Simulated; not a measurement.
# MoSSe/MoSSe/MoSSe (multilayer of trigonal-prismatic sheets): the gap up the ladder of methods

Aim: the gap of MoSSe/MoSSe/MoSSe (multilayer of trigonal-prismatic sheets) at several levels of theory on one structure, with the time that each takes.

Method: density functionals, hybrids and G0W0, plane waves, PAW.

### 1. Set-up

The cell holds 9 atoms: 3 Mo, 3 S and 3 Se. Cell: a = 3.213 Å, b = 3.213 Å, c = 54.500 Å, α = 90.0°, β = 90.0°, γ = 120.0°. Regions: layer 1 (MoSSe), 3 atoms (1 Mo, 1 S and 1 Se); layer 2 (MoSSe), 3 atoms (1 Mo, 1 S and 1 Se); layer 3 (MoSSe), 3 atoms (1 Mo, 1 S and 1 Se). Vacuum lies along c.

The structure was relaxed with PBE-D3(BJ). The runs that relaxed it are not among those shown. The Coulomb interaction is cut off across the vacuum.

### 2. PBE on the 9×9×1 mesh

The cheap functional maps the bands first; the places of the edges decide which points the dearer methods must see.

This step: DFT, PBE, plane waves, PAW; PAW set soft_1.

Input file input.yaml:

```yaml
crystal:
  lattice:
    - [3.2134993904, 0.0, 0.0]
    - [-1.6067496952, 2.7829721071, 0.0]
    - [0.0, 0.0, 54.5]
  atoms:
    - { symbol: Mo, position: [0.3333333333, 0.6666666667, 0.3876923485] }
    - { symbol: S, position: [0.6666666667, 0.3333333333, 0.4158205254] }
    - { symbol: Se, position: [0.6666666667, 0.3333333333, 0.3563250647] }
    - { symbol: Mo, position: [0.6666666667, 0.3333333333, 0.5017292267] }
    - { symbol: S, position: [0.3333333333, 0.6666666667, 0.529844527] }
    - { symbol: Se, position: [0.3333333333, 0.6666666667, 0.4703934954] }
    - { symbol: Mo, position: [0.3333333333, 0.6666666667, 0.6155233242] }
    - { symbol: S, position: [0.6666666667, 0.3333333333, 0.6436749353] }
    - { symbol: Se, position: [0.6666666667, 0.3333333333, 0.5841645917] }
  periodic: [true, true, false]
kpoints:
  mp_grid: { grid: [9, 9, 1] }
  band_path:
    path:
      - [0, 0, 0]
      - [0.5, 0, 0]
      - [0.3333333333333, 0.3333333333333, 0]
      - [0, 0, 0]
    npoints: 10
hamiltonian:
  xc: pbe
  pseudopotentials: { kind: paw, paw: { folder: soft_1 } }
scf:
  occupations: { method: fermi_dirac, width: 0.02 }
  n_extra_bands: 7
output:
  eigenvalues: true
  write_density: true
  write_potential: true
  elf: true
  volumetric_format: npy
```

Run with:

```
> dft run input.yaml --threads 2 --pin off --max-ram 73728MiB --backend cuda --events-out ev --progress --plain --runs-dir out --devices 1 --max-vram 13GiB
```

Numbers of over 12 decimals in the logs are rounded to 6 here.

What it wrote:

```text
scf.n_extra_bands = 7 over 54 filled bands (N_el = 108.0): the run solves 61 bands
GPUs: using 1 of 1 available (devices: 1).
Engine: dft, x86_64-unknown-linux-gnu
Pseudopotentials: kind: paw
Pseudopotential: Mo, paw, valence charge 14, recommended cutoff 420 eV (normal), soft_1/Mo.paw
Pseudopotential: S, paw, valence charge 6, recommended cutoff 420 eV (normal), soft_1/S.paw
Pseudopotential: Se, paw, valence charge 16, recommended cutoff 420 eV (normal), soft_1/Se.paw
Functional definition: PBE
  parameter kappa = 0.804
  parameter beta = 0.066725
  exchange = pbe_x(kappa = kappa, mu = beta*pi^2/3)
  correlation = pbe_c(beta = beta)
device memory: the entry about to start is reckoned to put 4.6 GiB on a device that reports 41.4 GiB free (of which the cap on the GPU budget leaves the run 13.0 GiB)
GPU FFT provider: cuFFT
GPU libraries: cuBLAS 13.8.2, cuFFT 12.4.0, cuSOLVER 12.3.4
Crystal: 9 atoms, lattice volume = 487.398 Å³
Basis set: ecut = 420 eV, 9663 PW (Γ)
Bands: 61, of which v1, the nominal top of the filled ones, is band 54 counted from 1 (53 counted from 0)
Symmetry: 6 space group operations
Space group: P3m1 (ITA 156), of the structure as read, at distance tolerance 7.9e-5 Å
k-points: 12 of 81 (time reversal used)
Non-local potential: Mo, projectors of the file, l = 0: 3, l = 1: 2, l = 2: 2, l = 3: 1
Non-local potential: S, projectors of the file, l = 0: 2, l = 1: 2, l = 2: 1
Non-local potential: Se, projectors of the file, l = 0: 2, l = 1: 2, l = 2: 3, l = 3: 1
PAW form: soft (Blöchl's): semilocal exchange-correlation on the pseudo side does not see the compensation charge
PAW one-centre angular grid: Mo, 590 points (default); XC on 64 Gauss nodes
PAW one-centre angular grid: S, 110 points (default); XC on 64 Gauss nodes
PAW one-centre angular grid: Se, 590 points (default); XC on 64 Gauss nodes
Initial density: superposition of atomic densities (neutral atoms: chi_scale 0, normalization atom)
Initial wavefunctions: pseudopotential atomic-orbital guess
GPU buffer pool allocated for 216000 grid points (all kernels)
GPU transforms: local potential and band sums: pruned to the plane-wave sphere, on 24×24×375
Functional: x = pbe(κ = 0.804, μ = 0.219515), c = pbe(β = 0.066725)
SCF iter   1: F=—  HF=-33992.076850 eV  |F-HF|=—  |Δ(HF+E_count)|=         —  Δρ=4.63e-2  dr2=1.63e1  ethr=3.10e-3  ⟨swp⟩=11.8  Hψ=4250  notcnv=0
preconditioner: auto → Resta (q_TF=auto, 2.122 Å⁻¹)  ε∞=3.3  [insulator: Δε(μ)=1.010 eV  Ē_g=8.197 eV  σ=0.020 eV  W_gap=1.00  n_scr=36 (ndim 8)  ℏωp=12.4 eV  f_vac=0.646  D(μ)=0.00/eV (n_scr^D=0)  ε∞_Penn≈3.3  vacuum switching on, ρ_ref=4.9e-3 e/Å³]
SCF iter   2: F=—  HF=-33989.954328 eV  |F-HF|=—  |Δ(HF+E_count)|=    2.12e0  Δρ=2.83e-2  dr2=3.97e1  ethr=3.10e-3  ⟨swp⟩=4.6  Hψ=2029  notcnv=0  defer=29  recentre
preconditioner: auto → LDOS  [insulator: Δε(μ)=0.058 eV  Ē_g=6.952 eV  σ=0.020 eV  W_gap=0.51  n_scr=36 (ndim 8)  ℏωp=12.4 eV  f_vac=0.647  D(μ)=7.79/eV (n_scr^D=28)  ε∞_Penn≈4.2  β→1.0]
SCF iter   3: F=—  HF=-33989.011734 eV  |F-HF|=—  |Δ(HF+E_count)|=   9.43e-1  Δρ=2.04e-2  dr2=3.19e0  ethr=3.10e-3  ⟨swp⟩=4.8  Hψ=1819  notcnv=0  defer=17
SCF iter   4: F=—  HF=-33988.544376 eV  |F-HF|=—  |Δ(HF+E_count)|=   4.67e-1  Δρ=4.42e-3  dr2=9.26e-1  ethr=2.96e-3  ⟨swp⟩=4.0  Hψ=1336  notcnv=0  defer=21
SCF iter   5: F=—  HF=-33988.602209 eV  |F-HF|=—  |Δ(HF+E_count)|=   5.78e-2  Δρ=5.06e-3  dr2=1.73e0  ethr=8.58e-4  ⟨swp⟩=5.4  Hψ=1665  notcnv=0  defer=22
SCF iter   6: F=—  HF=-33988.457482 eV  |F-HF|=—  |Δ(HF+E_count)|=   1.45e-1  Δρ=1.65e-3  dr2=9.53e-2  ethr=8.58e-4  ⟨swp⟩=4.2  Hψ=1198  notcnv=0  defer=21
SCF iter   7: F=—  HF=-33988.455381 eV  |F-HF|=—  |Δ(HF+E_count)|=   2.10e-3  Δρ=7.39e-4  dr2=2.44e-2  ethr=8.82e-5  ⟨swp⟩=3.9  Hψ=1296  notcnv=0  defer=19
SCF iter   8: F=—  HF=-33988.455365 eV  |F-HF|=—  |Δ(HF+E_count)|=   1.53e-5  Δρ=3.43e-4  dr2=9.65e-3  ethr=2.26e-5  ⟨swp⟩=3.2  Hψ=1117  notcnv=0  defer=19
SCF iter   9: F=—  HF=-33988.455259 eV  |F-HF|=—  |Δ(HF+E_count)|=   1.07e-4  Δρ=2.37e-4  dr2=7.81e-3  ethr=8.94e-6  ⟨swp⟩=1.7  Hψ=842  notcnv=0  defer=19
SCF iter  10: F=—  HF=-33988.454594 eV  |F-HF|=—  |Δ(HF+E_count)|=   6.65e-4  Δρ=2.17e-4  dr2=2.52e-3  ethr=7.23e-6  ⟨swp⟩=4.1  Hψ=1010  notcnv=0  defer=19
SCF iter  11: F=—  HF=-33988.454038 eV  |F-HF|=—  |Δ(HF+E_count)|=   5.56e-4  Δρ=2.05e-4  dr2=1.05e-3  ethr=2.33e-6  ⟨swp⟩=3.7  Hψ=1173  notcnv=0  defer=17
SCF iter  12: F=—  HF=-33988.454010 eV  |F-HF|=—  |Δ(HF+E_count)|=   2.77e-5  Δρ=1.02e-4  dr2=1.13e-4  ethr=9.71e-7  ⟨swp⟩=2.8  Hψ=1127  notcnv=0  defer=17
SCF iter  13: F=—  HF=-33988.454000 eV  |F-HF|=—  |Δ(HF+E_count)|=   1.04e-5  Δρ=4.46e-5  dr2=3.30e-5  ethr=1.04e-7  ⟨swp⟩=3.2  Hψ=1272  notcnv=0  defer=17
SCF iter  14: F=—  HF=-33988.454187 eV  |F-HF|=—  |Δ(HF+E_count)|=   1.87e-4  Δρ=2.40e-5  dr2=6.26e-6  ethr=3.06e-8  ⟨swp⟩=3.0  Hψ=1163  notcnv=0  defer=17
SCF iter  15: F=—  HF=-33988.454188 eV  |F-HF|=—  |Δ(HF+E_count)|=   9.52e-7  Δρ=1.18e-5  dr2=1.50e-6  ethr=5.80e-9  ⟨swp⟩=3.2  Hψ=1339  notcnv=0  defer=17
SCF iter  16: F=—  HF=-33988.454188 eV  |F-HF|=—  |Δ(HF+E_count)|=   2.78e-8  Δρ=4.39e-6  dr2=1.37e-7  ethr=1.39e-9  ⟨swp⟩=3.2  Hψ=1159  notcnv=0  defer=17
SCF iter  17: F=-33988.454188 eV  HF=-33988.454188 eV  |F-HF|=2.76e-9  |Δ(HF+E_count)|=   5.95e-8  Δρ=1.82e-6  dr2=3.71e-8  ethr=9.26e-11  ⟨swp⟩=17.0  Hψ=2926  notcnv=0
SCF 1 converged in 17 iterations: F = -33988.454188 eV  dr2 = 3.71e-8
[...]
device memory: the entry about to start is reckoned to put 3.2 GiB on a device that reports 40.9 GiB free (of which the cap on the GPU budget leaves the run 12.9 GiB)
NSCF: frozen V_eff on 31 k-points
WARN: The output density's exchange-correlation potential varies sharply where the density is thin. Do not read a vacuum level from v_tot or v_xc, or from such a field of the output density. On a cell that repeats whose density bears no net charge and no dipole along the vacuum's axis use v_es (v_loc + v_h of the components); under efield.dipole_correction with no amplitude use v_es + v_field, which holds any externa [...]
SCF converged after 17 iterations
Free energy (F): -33988.454188 eV
Harris-Foulkes:  -33988.454188 eV  (|F-HF|=2.76e-9)
Internal energy: -33988.454159 eV  (E = F + TS)
E sigma→0 (E₀):  -33988.454174 eV
Entropy (-TS):   -0.000029 eV (-0.003 meV/atom)
Fermi energy:    -4.705204 eV
--- Per-component energies (eV) ---
  E_band       = -3291.939140
  E_kinetic    = 1920.097389
  E_local      = -908958.234300  (includes V_loc(G=0)·N_el)
  E_nonlocal   = -514.734860
  E_hartree    = 453257.072352
  E_xc         = -1053.424642
  E_vxc        = -1182.220148  (∫ρ·V_xc dr)
  E_paw        = -17850.558190  (= ΣΔE_a)
  E_vpaw       = -1070.926332  (= ΣTr[D̂ρ^β])
  E_aug_tail   = -0.000961  (compensation charges beyond the density's cutoff)
  E_ewald      = 439211.329053
  E_smearing   = -0.000029  (= −TS)
  E_closure    = 0.000000  (closes the sum)
  Σ components = -33988.454188   (vs F -33988.454188, Δ=0.00e0)
--- Band table (eV; the first three rows and the last of 12) ---
  k-point 0: bands = [... 50 lower, -6.1245, -5.8159, -5.3688, -4.8158, -3.3918, -3.3918, -3.0334, -3.0334, ... 3 higher]
  k-point 1: bands = [... 50 lower, -6.2560, -5.8791, -5.4349, -5.0409, -3.7102, -3.5093, -3.3658, -3.0296, ... 3 higher]
  k-point 2: bands = [... 50 lower, -6.4572, -6.3764, -6.0368, -5.5391, -4.2983, -3.7846, -3.6971, -3.2417, ... 3 higher]
  k-point 11: bands = [... 50 lower, -7.1185, -6.2670, -5.6507, -4.9961, -4.5741, -3.9477, -3.5958, -3.3003, ... 3 higher]
```

Run time: 8.8 s. Hardware: 1 × NVIDIA H100 80GB HBM3 (shared by 6 runs) with 2 threads of AMD EPYC 7R13 (Zen 3), shared host; peak memory 1.2 GiB; 11 s of CPU time.

This step gave:

```
filled bands                    : 54
gap                             : 0.2311 eV
valence top at                  : Γ
conduction bottom at            : k = (0.167, 0.167, 0.000)
least direct gap                : 0.4220 eV
cell height                     : 54.5 Å
thickness between outer atoms   : 15.66 Å
ionisation potential (top face) : 5.833 eV
electron affinity (top face)    : 5.602 eV
```

The gap is indirect, with the least direct gap 0.19 eV higher.

### 3. PBE+SOC on the 9×9×1 mesh

Spin-orbit coupling can split or shift the edges; a non-collinear run measures by how much.

This step: DFT, PBE with spin-orbit coupling, plane waves, PAW; PAW set soft_1.

input.yaml: that of step 2 with these lines changed.

```diff
@@ -20,18 +20,17 @@
     path:
-      - [0, 0, 0]
-      - [0.5, 0, 0]
-      - [0.3333333333333, 0.3333333333333, 0]
-      - [0, 0, 0]
-    npoints: 10
+      - [0.0, 0.0, 0.0]
+      - [0.5, 0.0, 0.0]
+      - [0.3333333333, 0.3333333333, 0.0]
+      - [0.1666666667, 0.1666666667, 0.0]
+    npoints: 1
 hamiltonian:
   xc: pbe
-  pseudopotentials: { kind: paw, paw: { folder: soft_1 } }
+  pseudopotentials: { kind: paw_fr, paw: { folder: soft_1 } }
 scf:
   occupations: { method: fermi_dirac, width: 0.02 }
-  n_extra_bands: 7
+  n_extra_bands: 14
+magnetization:
+  noncollinear: true
+  spin_orbit: true
 output:
   eigenvalues: true
-  write_density: true
-  write_potential: true
-  elf: true
-  volumetric_format: npy
```

What it wrote:

```text
[...]
GPUs: using 1 of 1 available (devices: 1).
[...]
non-collinear run that drives no moment, with spin-orbit: no starting moment large enough to seed its density (crystal.atoms[].spin), no starting occupations that ask for one, no magnetisation constraint and no magnetic field, so the semilocal B_xc is pinned to zero
[...]
GPU FFT provider: cuFFT
GPU libraries: cuBLAS 13.8.2, cuFFT 12.4.0, cuSOLVER 12.3.4
Crystal: 9 atoms, lattice volume = 487.398 Å³
Basis set: ecut = 420 eV, 9663 PW (Γ)
Bands: 122, of which v1, the nominal top of the filled ones, is band 108 counted from 1 (107 counted from 0)
Symmetry: 6 space group operations + 6 with time reversal
[...]
k-points: 12 of 81 (time reversal used)
Projection manifold: j_resolved (fully-relativistic pseudo-atomic orbitals)
[...]
GPU buffer pool allocated for 216000 grid points (all kernels)
[...]
site 6: m = (+0.0000, +0.0000, +0.0000) μB, |m| = 0.0000 μB  (R = 0.99 Å)
  site 7: m = (+0.0000, +0.0000, +0.0000) μB, |m| = 0.0000 μB  (R = 0.99 Å)
  site 8: m = (+0.0000, +0.0000, +0.0000) μB, |m| = 0.0000 μB  (R = 1.04 Å)
Free energy (F): -33992.468383 eV
[...]
Internal energy: -33992.468345 eV  (E = F + TS)
E sigma→0 (E₀):  -33992.468364 eV
Entropy (-TS):   -0.000038 eV (-0.004 meV/atom)
Fermi energy:    -4.700607 eV
[...]
--- Band table (eV; the first three rows and the last of 12) ---
  k-point 0: bands = [... 104 lower, -5.3619, -5.3619, -4.8052, -4.8052, -3.4413, -3.4413, -3.3556, -3.3556, ... 10 higher]
  k-point 1: bands = [... 104 lower, -5.4330, -5.4315, -5.0324, -5.0298, -3.7312, -3.7186, -3.5156, -3.5013, ... 10 higher]
  k-point 2: bands = [... 104 lower, -6.0316, -6.0198, -5.5418, -5.5247, -4.3117, -4.2802, -3.7924, -3.7855, ... 10 higher]
  k-point 11: bands = [... 104 lower, -5.7265, -5.5667, -5.0725, -4.9099, -4.5811, -4.5680, -3.9537, -3.9430, ... 10 higher]
  ° read free of the cell's end (the report's vacuum.weakly_bound_levels)
[key lines of the parts left out:]
SCF converged after 16 iterations
Magnetization: |M| = 0.0000 μB,  M = (+0.0000, +0.0000, +0.0000) μB
```

Elapsed: 16 s, on 1 × NVIDIA H100 80GB HBM3 (shared by 6 runs) with 2 threads; peak memory 1.2 GiB; 21 s of CPU time.

This step gave:

```
gap                             : 0.2146 eV
valence top at                  : Γ
conduction bottom at            : k = (0.167, 0.167, 0.000)
least direct gap                : 0.3288 eV
cell height                     : 54.5 Å
thickness between outer atoms   : 15.66 Å
ionisation potential (top face) : 5.825 eV
electron affinity (top face)    : 5.610 eV
```

The gap stands −0.02 eV against PBE.

### 4. HSE06 on the 9×9×1 mesh

The screened hybrid is the usual rung above semilocal functionals: a quarter of exact exchange, cut off beyond a few ångström.

This step: DFT, HSE06, plane waves, PAW; PAW set soft_1.

input.yaml: that of step 3 with these lines changed.

```diff
@@ -26,11 +26,12 @@
 hamiltonian:
-  xc: pbe
-  pseudopotentials: { kind: paw_fr, paw: { folder: soft_1 } }
+  xc: hse06
+  pseudopotentials: { kind: paw, paw: { folder: soft_1 } }
 scf:
-  occupations: { method: fermi_dirac, width: 0.02 }
-  n_extra_bands: 14
-magnetization:
-  noncollinear: true
-  spin_orbit: true
+  occupations: { method: fixed }
+  n_extra_bands: 7
 output:
   eigenvalues: true
+  write_density: true
+  write_potential: true
+  elf: true
+  volumetric_format: npy
```

What it wrote:

```text
[...]
GPUs: using 1 of 1 available (devices: 1).
[...]
davidson cushion auto → on  (no smearing: the cushion is to keep the highest requested band from converging to the state above it; pin scf.eigensolver.cushion to override)
[...]
GPU FFT provider: cuFFT
GPU libraries: cuBLAS 13.8.2, cuFFT 12.4.0, cuSOLVER 12.3.4
Crystal: 9 atoms, lattice volume = 487.398 Å³
Basis set: ecut = 420 eV, 9663 PW (Γ)
[...]
k-point 0: bands = [... 50 lower, -6.6213, -6.3576, -5.8245, -5.1960, -3.1775, -3.1775, -2.8295, -2.8295, ... 3 higher]
  k-point 1: bands = [... 50 lower, -6.8035, -6.4139, -5.9228, -5.4479, -3.5461, -3.3078, -3.1797, -2.7946, ... 3 higher]
  k-point 2: bands = [... 50 lower, -7.0469, -6.9530, -6.5847, -6.0195, -4.1990, -3.6602, -3.5069, -3.0113, ... 3 higher]
  k-point 11: bands = [... 50 lower, -7.8381, -6.7595, -6.0629, -5.3318, -4.5994, -3.8961, -3.3863, -3.1685, ... 3 higher]
  the weakly bound empty levels are not read free of the cell's end (exact_exchange)
[key lines of the parts left out:]
Free energy (F): -34000.407494 eV
Fermi energy:    -5.195979 eV
```

Wall time 2.2 min (1 × NVIDIA H100 80GB HBM3 (shared by 6 runs) with 2 threads); peak memory 2.8 GiB.

This step gave:

```yaml
gap: 0.5966 eV
valence_top_at: Γ
conduction_bottom_at: K
least_direct_gap: 0.7324 eV
ionisation_potential_top_face: 6.306 eV
electron_affinity_top_face: 5.710 eV
```

The gap stands +0.37 eV against PBE, and the conduction bottom moves to (0.333, 0.333, 0.000).

[end of part 1 of 2]

[Paths, hosts, dates, memory and timing lines, banners, echoed tables and standing remarks are left out of the program output.]

[Logs are printed without paths, hosts, clocks, repeated set-up lines and the standing remarks that a program may print on its own settings, such as how far it seeks lower states.]

[Runs of the session that timed out or met a known fault of the program may be left out.]

[Cells called generated may have been cut or substituted from an entry of the Crystallography Open Database or the Materials Project.]

[Hosts, paths, dates, database ids (printed as entryN), source tags and the programs' standing remarks are cut or masked in the printed files.]
